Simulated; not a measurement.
# Ru/BeO/Pd: conductance against the thickness of the layer, part 2 of 6

Aim: the conductance of Ru/BeO/Pd junctions as the barrier thickens. The lower electrode is Ru hcp(0001), the upper one Pd fcc(111); the barrier is BeO wurtzite(0001) (whole bilayers). In the first transport cell, after relaxation, the nearest pair of electrode and barrier is Ru–O at 2.15 Å, along the normal, at the lower face and Pd–Be at 2.39 Å, along the normal, at the upper one. All share a net of side 2.72 Å, which strains the lower electrode by +0.0 %, the upper one by -2.4 % and the barrier by +0.4 %, against typed lattice constants near PBE's. The first steps treat the bulk electrodes alone.

PBE DFT, plane waves, PAW files (the session's first sound run).

So far: The structure; The strained electrode, 2 atoms, electrode Ru hcp(0001).

### Step 3. Layer spacing of the electrode, 3 atoms, electrode Pd fcc(111)

System of this step: Pd. It takes space group R-3m (No. 166, trigonal). The conventional cell has a = 2.720 Å, b = 2.720 Å, c = 6.937 Å, α = 90.00°, β = 90.00°, γ = 120.00°. Nearest to Pd lie 12 Pd at 2.72 to 2.80 Å.

The electrode is held to the junction's net and relaxed along the normal; its spacing is used for the ideal lead layers.

Input file input.yaml:

```yaml
crystal:
  lattice:
    - [2.72, 0.0, 0.0]
    - [-1.36, 2.3555890983, 0.0]
    - [0.0, 0.0, 6.9374478388]
  atoms:
    - { symbol: Pd, position: [0.0, 0.0, 0.0] }
    - { symbol: Pd, position: [0.3333333333, 0.6666666667, 0.3333333333] }
    - { symbol: Pd, position: [0.6666666667, 0.3333333333, 0.6666666667] }
kpoints:
  mp_grid: { grid: [18, 18, 5] }
scf:
  occupations: { method: fermi_dirac, width: 0.1 }
  max_iter: 150
hamiltonian:
  xc: pbe
relax:
  f_tol: 0.01
  max_steps: 40
  cell: { fix: [a, b, angles] }
```

The run is started by

```sh
> dft run input.yaml --threads 4 --pin off --max-ram 12288MiB --backend cpu --events-out ev --progress --plain --runs-dir out
```

Numbers of over 12 decimals in the logs are rounded to 6 here.

The program printed:

```text
[...]
Crystal: 3 atoms, lattice volume = 44.450 Å³
Basis set: ecut = 420 eV, 869 PW (Γ), exchange–correlation on 40×40×96 points (8 copies of the dense FFT grid, shifted against one another)
Bands: 33, of which v1, the nominal top of the filled ones, is band 27 counted from 1 (26 counted from 0)
Symmetry: 36 space group operations
[...]
k-points: 165 of 1620
[...]
SCF iter   1: F=—  HF=-20918.602160 eV  |F-HF|=—  |Δ(HF+E_count)|=         —  Δρ=3.80e-3  dr2=4.71e-3  ethr=1.77e-3  ⟨swp⟩=5.4  Hψ=22196  notcnv=0
[...]
SCF iter   6: F=-20918.602091 eV  HF=-20918.602091 eV  |F-HF|=1.71e-9  |Δ(HF+E_count)|=   4.18e-8  Δρ=4.27e-6  dr2=4.79e-9  ethr=1.85e-10  ⟨swp⟩=3.8  Hψ=15526  notcnv=0
SCF 1 converged in 6 iterations: F = -20918.602091 eV  dr2 = 4.79e-9
[...]
relax step   1: F+E_penalty+E_count = -20918.60209144 eV  Δ(F+E_penalty+E_count) = +0.000e0 eV  max|allowed force component| = 9.269e-28 eV/Å  Δτ_max = 0.0000 Å  P = +6.856 GPa  Ω = 44.450 Å³  fix = [a, b, alpha, beta, gamma]  reactions: a +9.217, b +9.217 GPa  (6 SCF iters, dr2 threshold 1.00e-7 eV, accepted)
Crystal: 3 atoms, lattice volume = 44.908 Å³
Basis set: ecut = 420 eV, 881 PW (Γ), exchange–correlation on 40×40×96 points (8 copies of the dense FFT grid, shifted against one another)
[...]
SCF iter   6: F=-20918.603930 eV  HF=-20918.603930 eV  |F-HF|=5.31e-10  |Δ(HF+E_count)|=   2.16e-8  Δρ=4.33e-6  dr2=6.65e-9  ethr=1.17e-10  ⟨swp⟩=2.0  Hψ=15016  notcnv=0
SCF 2 converged in 6 iterations: F = -20918.603930 eV  dr2 = 6.65e-9
relax step   2: F+E_penalty+E_count = -20918.60392998 eV  Δ(F+E_penalty+E_count) = -1.839e-3 eV  max|allowed force component| = 6.016e-28 eV/Å  Δτ_max = 0.0000 Å  P = +5.026 GPa  Ω = 44.908 Å³  energy of the carried Pulay correction = -1.903e-4 eV  fix = [a, b, alpha, beta, gamma]  reactions: a +7.876, b +7.876 GPa  (6 SCF iters, dr2 threshold 3.00e-7 eV, accepted)
Crystal: 3 atoms, lattice volume = 44.798 Å³
[...]
SCF iter   6: F=-20918.604215 eV  HF=-20918.604215 eV  |F-HF|=1.09e-11  |Δ(HF+E_count)|=   1.94e-9  Δρ=8.12e-7  dr2=2.07e-10  ethr=8.43e-12  ⟨swp⟩=1.0  Hψ=12010  notcnv=0
SCF 3 converged in 6 iterations: F = -20918.604215 eV  dr2 = 2.07e-10
relax step   3: F+E_penalty+E_count = -20918.60421506 eV  Δ(F+E_penalty+E_count) = -2.851e-4 eV  max|allowed force component| = 5.796e-27 eV/Å  Δτ_max = 0.0000 Å  P = +5.451 GPa  Ω = 44.798 Å³  energy of the carried Pulay correction = -1.449e-4 eV  fix = [a, b, alpha, beta, gamma]  reactions: a +8.187, b +8.187 GPa  (6 SCF iters, dr2 threshold 3.00e-7 eV, accepted)
[...]
SCF iter   8: F=-20918.604354 eV  HF=-20918.604354 eV  |F-HF|=7.28e-12  |Δ(HF+E_count)|=  1.09e-11  Δρ=6.12e-10  dr2=1.32e-16  ethr=1.00e-12  ⟨swp⟩=2.0  Hψ=13750  notcnv=0
SCF 4 converged in 8 iterations: F = -20918.604354 eV  dr2 = 1.32e-16
relax step   4: F+E_penalty+E_count = -20918.60435417 eV  Δ(F+E_penalty+E_count) = -1.391e-4 eV  max|allowed force component| = 5.341e-29 eV/Å  Δτ_max = 0.0000 Å  P = +5.445 GPa  Ω = 44.798 Å³  fix = [a, b, alpha, beta, gamma]  reactions: a +8.184, b +8.184 GPa  stress off target by 3.22e-2 GPa on what of the cell is left free  SCF on the basis re-selected at this cell (its energy is not comparable with the rows above)  (8 SCF iters)
[...]
SCF converged after 8 iterations
Free energy (F): -20918.604354 eV
[...]
Internal energy: -20918.422323 eV  (E = F + TS)
E sigma→0 (E₀):  -20918.513338 eV
Entropy (-TS):   -0.182031 eV (-60.677 meV/atom)
Fermi energy:    19.520732 eV
[...]
--- Stress (GPa, compression-positive) ---
        8.184140       0.000000       0.000000
        0.000000       8.184140       0.000000
        0.000000       0.000000      -0.032206
  P = ⅓ Tr σ = 5.4454 GPa (54.454 kbar)
--- Relaxed structure (3 steps of the walk, 3 accepted, 1 SCFs on fresh bases) ---
[...]
cell:  # Å, volume = 44.7982 Å³
    - [2.720000, 0, 0]
    - [-1.360000, 2.355589, 0]
    - [0, 0, 6.991848]
  atoms:
    - { symbol: Pd, position: [0, 0, 0] }
    - { symbol: Pd, position: [0.333333, 0.666667, 0.333333] }
    - { symbol: Pd, position: [0.666667, 0.333333, 0.666667] }
```

It took 6.7 s on 4 threads of Arm Neoverse V2, shared host; peak memory 0.46 GiB.

The steps of the relaxation:

| step | energy less that of the first step (eV) | largest force component (eV/Å) | pressure (GPa) | volume (Å³) |
| --- | --- | --- | --- | --- |
| 1 | 0.0000 | 0.0000 | 6.86 | 44.45 |
| 2 | -0.0018 | 0.0000 | 5.03 | 44.91 |
| 3 | -0.0021 | 0.0000 | 5.45 | 44.80 |
| 4* | -0.0023 | 0.0000 | 5.45 | 44.80 |

Relaxation steps marked * repeat the geometry before them on a plane-wave basis chosen anew for their cell, so energy and pressure can jump there.

The run keeps the 36 symmetry operations that it works with, so distortions that break them were not tested.

| conventional cell, symmetrised | before | after | change |
| --- | --- | --- | --- |
| a (Å) | 2.720 | 2.720 | +0.0 % |
| b (Å) | 2.720 | 2.720 | +0.0 % |
| c (Å) | 6.937 | 6.992 | +0.8 % |
| volume (Å³/atom) | 14.82 | 14.93 | +0.8 % |

The relaxed structure:

```
Pd
1.0
     2.72000    0.00000    0.00000
    -1.36000    2.35559    0.00000
     0.00000    0.00000    6.99185
Pd
3
Direct
  0.00000 0.00000 0.00000
  0.33333 0.66667 0.33333
  0.66667 0.33333 0.66667
```

This step gave:

* free energy: -20918.6044 eV
* Fermi energy: 19.52 eV
* pressure: 5.445 GPa

The cell grew by 0.8 % in volume.

### Step 4. Relaxing the interfaces

System of this step: Ru/BeO/Pd. The cell holds 16 atoms: 4 Ru, 4 O, 4 Be and 4 Pd. Its edges and angles: a = 2.720 Å, b = 2.720 Å, c = 41.065 Å, α = 90.0°, β = 90.0°, γ = 120.0°. Vacuum lies along c.

The starting distances are typed guesses, too rough for a quantity that is exponential in distance. A short slab in vacuum serves: only the barrier and the layers next to it are taken over, and later cells can add or drop layers in the barrier's middle. The dipole correction removes the field that unlike faces would set up across the vacuum.

Input file input.yaml:

```yaml
crystal:
  lattice:
    - [2.72, 0.0, 0.0]
    - [-1.36, 2.3555890983, 0.0]
    - [0.0, 0.0, 41.0652019348]
  atoms:
    - { symbol: Ru, position: [0.0, 0.0, 0.1948121432] }
    - { symbol: Ru, position: [0.33333333, 0.66666667, 0.2470461491] }
    - { symbol: Ru, position: [0.0, 0.0, 0.299280155] }
    - { symbol: Ru, position: [0.33333333, 0.66666667, 0.3515141609] }
    - { symbol: O, position: [0.33333333, 0.66666667, 0.4043569547] }
    - { symbol: Be, position: [0.66666667, 0.33333333, 0.4175019544] }
    - { symbol: O, position: [0.66666667, 0.33333333, 0.4577919128] }
    - { symbol: Be, position: [0.33333333, 0.66666667, 0.4709369125] }
    - { symbol: O, position: [0.33333333, 0.66666667, 0.5112268709] }
    - { symbol: Be, position: [0.66666667, 0.33333333, 0.5243718705] }
    - { symbol: O, position: [0.66666667, 0.33333333, 0.5646618289] }
    - { symbol: Be, position: [0.33333333, 0.66666667, 0.5778068286] }
    - { symbol: Pd, position: [0.33333333, 0.66666667, 0.6362504716] }
    - { symbol: Pd, position: [0.66666667, 0.33333333, 0.6925629333] }
    - { symbol: Pd, position: [0.0, 0.0, 0.7488753951] }
    - { symbol: Pd, position: [0.33333333, 0.66666667, 0.8051878568] }
kpoints:
  mp_grid: { grid: [12, 12, 1] }
scf:
  occupations: { method: fermi_dirac, width: 0.1 }
  max_iter: 150
hamiltonian:
  xc: pbe
efield:
  axis: 3
  dipole_correction: true
relax:
  f_tol: 0.04
  max_steps: 60
output:
  forces: true
```

The program printed:

```text
[...]
Crystal: 16 atoms, lattice volume = 263.113 Å³
Basis set: ecut = 420 eV, 5183 PW (Γ), exchange–correlation on 40×40×576 points (8 copies of the dense FFT grid, shifted against one another)
Bands: 101, of which v1, the nominal top of the filled ones, is band 84 counted from 1 (83 counted from 0)
Symmetry: 6 space group operations
[...]
k-points: 19 of 144 (time reversal used)
[...]
SCF iter   1: F=—  HF=-54056.533045 eV  |F-HF|=—  |Δ(HF+E_count)|=         —  Δρ=4.32e-2  dr2=3.42e2  ethr=1.77e-3  p=-0.025 e·Å  D=-1.73e-2 V/Å  ΔV_dip=0.71 eV  dr2_dipole=3.54e2  V_vac-E_F(+/−)=5.05/4.33 eV  ⟨swp⟩=7.5  Hψ=8420  notcnv=0  defer=32
efield: sawtooth ramp at fractional position 0.9500 (placed from the atoms, in the widest stretch of the axis that holds none; the zero of the levels goes with the place), width 0.1000; the density the first Hamiltonian is built on has a dipole p = -0.025 e·Å; the dipole correction subtracts the counter field D = -1.73e-2 V/Å, which shifts the + side's vacuum level by +0.71 eV against the − side's; the planar-averaged density in the ramp window peaks in size at 1.3e-4 e/Å³
[...]
SCF iter   2: F=—  HF=-54055.855942 eV  |F-HF|=—  |Δ(HF+E_count)|=   6.77e-1  Δρ=1.12e-2  dr2=1.06e0  ethr=1.77e-3  p=-0.018 e·Å  D=-1.24e-2 V/Å  ΔV_dip=0.51 eV  dr2_dipole=1.70e-1  V_vac-E_F(+/−)=5.26/4.75 eV  ⟨swp⟩=2.7  Hψ=2429  notcnv=1  defer=68
[...]
SCF iter   8: F=-54055.832251 eV  HF=-54055.832285 eV  |F-HF|=3.33e-5  |Δ(HF+E_count)|=   6.38e-6  Δρ=6.97e-5  dr2=3.92e-5  ethr=2.38e-8  p=-0.009 e·Å  D=-6.06e-3 V/Å  ΔV_dip=0.25 eV  dr2_dipole=1.75e-7  V_vac-E_F(+/−)=5.25/5.00 eV  ⟨swp⟩=3.9  Hψ=7376  notcnv=0
SCF 1 converged in 8 iterations: F = -54055.832251 eV  dr2 = 3.92e-5
[...]
relax step   1: F+E_penalty+E_count = -54055.83225138 eV  Δ(F+E_penalty+E_count) = +0.000e0 eV  max|allowed force component| = 7.914e-1 eV/Å  Δτ_max = 0.0000 Å  (8 SCF iters, dr2 threshold 4.00e-5 eV, accepted)
[...]
SCF iter   1: F=—  HF=-54056.032216 eV  |F-HF|=—  |Δ(HF+E_count)|=         —  Δρ=1.57e-2  dr2=5.56e0  ethr=3.10e-3  p=-0.009 e·Å  D=-6.06e-3 V/Å  ΔV_dip=0.25 eV  dr2_dipole=4.58e0  V_vac-E_F(+/−)=5.25/5.00 eV  ⟨swp⟩=5.3  Hψ=4712  notcnv=0  defer=56
efield: sawtooth ramp at fractional position 0.9500 (handed on by an earlier solve), width 0.1000; the density the first Hamiltonian is built on has a dipole p = -0.009 e·Å; the dipole correction subtracts the counter field D = -6.06e-3 V/Å, which shifts the + side's vacuum level by +0.25 eV against the − side's; the planar-averaged density in the ramp window peaks in size at 1.1e-5 e/Å³
[...]
SCF iter   2: F=—  HF=-54055.977203 eV  |F-HF|=—  |Δ(HF+E_count)|=   5.50e-2  Δρ=7.24e-3  dr2=4.48e-1  ethr=3.10e-3  p=-0.009 e·Å  D=-6.40e-3 V/Å  ΔV_dip=0.26 eV  dr2_dipole=3.35e-2  V_vac-E_F(+/−)=5.17/4.90 eV  ⟨swp⟩=2.1  Hψ=2429  notcnv=0  defer=66
[...]
SCF iter   8: F=-54055.913552 eV  HF=-54055.913556 eV  |F-HF|=3.47e-6  |Δ(HF+E_count)|=   1.14e-6  Δρ=2.42e-5  dr2=4.85e-6  ethr=2.33e-8  p=-0.012 e·Å  D=-7.94e-3 V/Å  ΔV_dip=0.33 eV  dr2_dipole=1.05e-7  V_vac-E_F(+/−)=5.26/4.93 eV  ⟨swp⟩=4.5  Hψ=6165  notcnv=0
SCF 2 converged in 8 iterations: F = -54055.913552 eV  dr2 = 4.85e-6
relax step   2: F+E_penalty+E_count = -54055.91355234 eV  Δ(F+E_penalty+E_count) = -8.130e-2 eV  max|allowed force component| = 5.419e-1 eV/Å  Δτ_max = 0.1943 Å  (8 SCF iters, dr2 threshold 3.91e-5 eV, accepted)
SCF iter   1: F=—  HF=-54055.938001 eV  |F-HF|=—  |Δ(HF+E_count)|=         —  Δρ=3.59e-3  dr2=9.58e-2  ethr=1.51e-3  p=-0.012 e·Å  D=-7.94e-3 V/Å  ΔV_dip=0.33 eV  dr2_dipole=1.90e-2  V_vac-E_F(+/−)=5.26/4.93 eV  ⟨swp⟩=3.4  Hψ=3156  notcnv=0  defer=72
[...]
SCF iter   6: F=-54055.933480 eV  HF=-54055.933482 eV  |F-HF|=1.99e-6  |Δ(HF+E_count)|=   2.20e-6  Δρ=2.96e-5  dr2=5.61e-6  ethr=1.09e-8  p=-0.011 e·Å  D=-7.57e-3 V/Å  ΔV_dip=0.31 eV  dr2_dipole=2.99e-8  V_vac-E_F(+/−)=5.26/4.95 eV  ⟨swp⟩=4.7  Hψ=6402  notcnv=0
SCF 3 converged in 6 iterations: F = -54055.933480 eV  dr2 = 5.61e-6
relax step   3: F+E_penalty+E_count = -54055.93348001 eV  Δ(F+E_penalty+E_count) = -1.993e-2 eV  max|allowed force component| = 2.209e-1 eV/Å  Δτ_max = 0.0348 Å  (6 SCF iters, dr2 threshold 1.84e-5 eV, accepted)
[...]
relax step   4: F+E_penalty+E_count = -54055.94020561 eV  Δ(F+E_penalty+E_count) = -6.726e-3 eV  max|allowed force component| = 7.624e-2 eV/Å  Δτ_max = 0.0147 Å  (5 SCF iters, dr2 threshold 8.11e-6 eV, accepted)
[...]
relax step   5: F+E_penalty+E_count = -54055.94070520 eV  Δ(F+E_penalty+E_count) = -4.996e-4 eV  max|allowed force component| = 5.221e-2 eV/Å  Δτ_max = 0.0111 Å  (8 SCF iters, accepted)
SCF iter   1: F=—  HF=-54055.940502 eV  |F-HF|=—  |Δ(HF+E_count)|=         —  Δρ=4.51e-4  dr2=1.52e-3  ethr=5.49e-6  p=-0.011 e·Å  D=-7.63e-3 V/Å  ΔV_dip=0.31 eV  dr2_dipole=6.80e-4  V_vac-E_F(+/−)=5.26/4.95 eV  ⟨swp⟩=2.1  Hψ=3585  notcnv=0  defer=71
[...]
SCF iter   7: F=-54055.940803 eV  HF=-54055.940803 eV  |F-HF|=3.21e-8  |Δ(HF+E_count)|=   8.69e-8  Δρ=3.65e-6  dr2=7.09e-8  ethr=5.95e-11  p=-0.011 e·Å  D=-7.62e-3 V/Å  ΔV_dip=0.31 eV  dr2_dipole=3.42e-11  V_vac-E_F(+/−)=5.26/4.95 eV  ⟨swp⟩=5.1  Hψ=7144  notcnv=0
SCF 6 converged in 7 iterations: F = -54055.940803 eV  dr2 = 7.09e-8
relax step   6: F+E_penalty+E_count = -54055.94080324 eV  Δ(F+E_penalty+E_count) = -9.803e-5 eV  max|allowed force component| = 2.753e-2 eV/Å  Δτ_max = 0.0041 Å  (7 SCF iters, accepted)
SCF converged after 7 iterations
Free energy (F): -54055.940803 eV
[...]
Internal energy: -54055.567422 eV  (E = F + TS)
E sigma→0 (E₀):  -54055.754113 eV
Entropy (-TS):   -0.373381 eV (-23.336 meV/atom)
Fermi energy:    9.366229 eV
Dipole field:    D = -0.007613 V/Å  (p = -0.011070 e·Å, saw-weighted, corrected)
Work function:   Φ+ = 5.2626 eV   Φ− = 4.9500 eV
Levels:          The Fermi level and band energies are counted from a zero that moves with the ramp; work functions are not
[...]
--- Forces (eV/Å), atoms counted from 1 ---
  atom   1  Ru     0.00000000    -0.00000000    -0.00108882
  atom   2  Ru     0.00000000    -0.00000000    -0.00002012
  atom   3  Ru    -0.00000000     0.00000000    -0.00115352
  atom   4  Ru     0.00000000    -0.00000000     0.00093804
  atom   5  O      0.00000000     0.00000000    -0.00544058
  atom   6  Be     0.00000000     0.00000000     0.01929401
  atom   7  O      0.00000000    -0.00000000    -0.01058655
  atom   8  Be    -0.00000000    -0.00000000     0.00643076
  atom   9  O      0.00000000     0.00000000    -0.00616964
  atom  10  Be     0.00000000     0.00000000    -0.01095590
  atom  11  O      0.00000000    -0.00000000     0.02753474
  atom  12  Be     0.00000000    -0.00000000    -0.01584947
  atom  13  Pd     0.00000000     0.00000000    -0.00385261
  atom  14  Pd     0.00000000     0.00000000     0.00001713
  atom  15  Pd    -0.00000000    -0.00000000     0.00051341
  atom  16  Pd    -0.00000000    -0.00000000     0.00043234
  max |Σ_I F_I| component: 4.32e-5 eV/Å
--- Relaxed structure (6 steps of the walk, 6 accepted, 0 SCFs on fresh bases) ---
  F+E_penalty+E_count = -54055.94080324 eV   max|allowed force component| = 2.753e-2 eV/Å
  atoms:
    - { symbol: Ru, position: [1.1564823207644576e-17, -4.8572257327350605e-17, 0.198455] }
    - { symbol: Ru, position: [0.333333, 0.666667, 0.249118] }
[...]
- { symbol: Ru, position: [0.333333, 0.666667, 0.351780] }
    - { symbol: O, position: [0.333333, 0.666667, 0.404021] }
    - { symbol: Be, position: [0.666667, 0.333333, 0.415606] }
    - { symbol: O, position: [0.666667, 0.333333, 0.456983] }
    - { symbol: Be, position: [0.333333, 0.666667, 0.469444] }
    - { symbol: O, position: [0.333333, 0.666667, 0.510566] }
    - { symbol: Be, position: [0.666667, 0.333333, 0.523023] }
    - { symbol: O, position: [0.666667, 0.333333, 0.564249] }
    - { symbol: Be, position: [0.333333, 0.666667, 0.576688] }
    - { symbol: Pd, position: [0.333333, 0.666667, 0.634855] }
    - { symbol: Pd, position: [0.666667, 0.333333, 0.692517] }
    - { symbol: Pd, position: [1.1564823207644576e-17, -4.8572257327350605e-17, 0.749292] }
    - { symbol: Pd, position: [0.333333, 0.666667, 0.805882] }
```

It took 49 s on 4 threads; peak memory 1.1 GiB.

This run has no spin polarisation, although Ru can carry a moment.

The steps of the relaxation:

| step | energy less that of the first step (eV) | largest force component (eV/Å) |
| --- | --- | --- |
| 1 | 0.0000 | 0.7914 |
| 2 | -0.0813 | 0.5419 |
| 3 | -0.1012 | 0.2209 |
| 4 | -0.1080 | 0.0762 |
| 5 | -0.1085 | 0.0522 |
| 6 | -0.1086 | 0.0275 |

The run keeps the 6 symmetry operations that it works with, so distortions that break them were not tested.

The atoms that moved most (Å):

| atom | dx | dy | dz | length |
| --- | --- | --- | --- | --- |
| Ru1 | 0.000 | 0.000 | 0.150 | 0.150 |
| Ru3 | 0.000 | 0.000 | 0.100 | 0.100 |
| Ru2 | 0.000 | 0.000 | 0.085 | 0.085 |
| Be6 | 0.000 | 0.000 | -0.078 | 0.078 |
| Be8 | 0.000 | 0.000 | -0.061 | 0.061 |
| Pd13 | 0.000 | 0.000 | -0.057 | 0.057 |
| Be10 | 0.000 | 0.000 | -0.055 | 0.055 |
| Be12 | 0.000 | 0.000 | -0.046 | 0.046 |

Numbers from this step:

- free energy: -54055.9408 eV
- Fermi energy: 9.366 eV
- work function, upper face: 5.263 eV
- work function, lower face: 4.950 eV
- dipole moment: -0.01107 e·Å
- dipole field: -0.007613 V/Å

The largest force component on a free atom ends at 0.028 eV/Å. The work functions of the outer faces are 4.95 and 5.26 eV.

(Part 2 of 6 ends here.)

[Logs are printed without paths, hosts, clocks, repeated set-up lines and the standing remarks that a program may print on its own settings, such as how far it seeks lower states.]

[Hosts, paths, dates, database ids (printed as entryN), source tags and the programs' standing remarks are cut or masked in the printed files.]
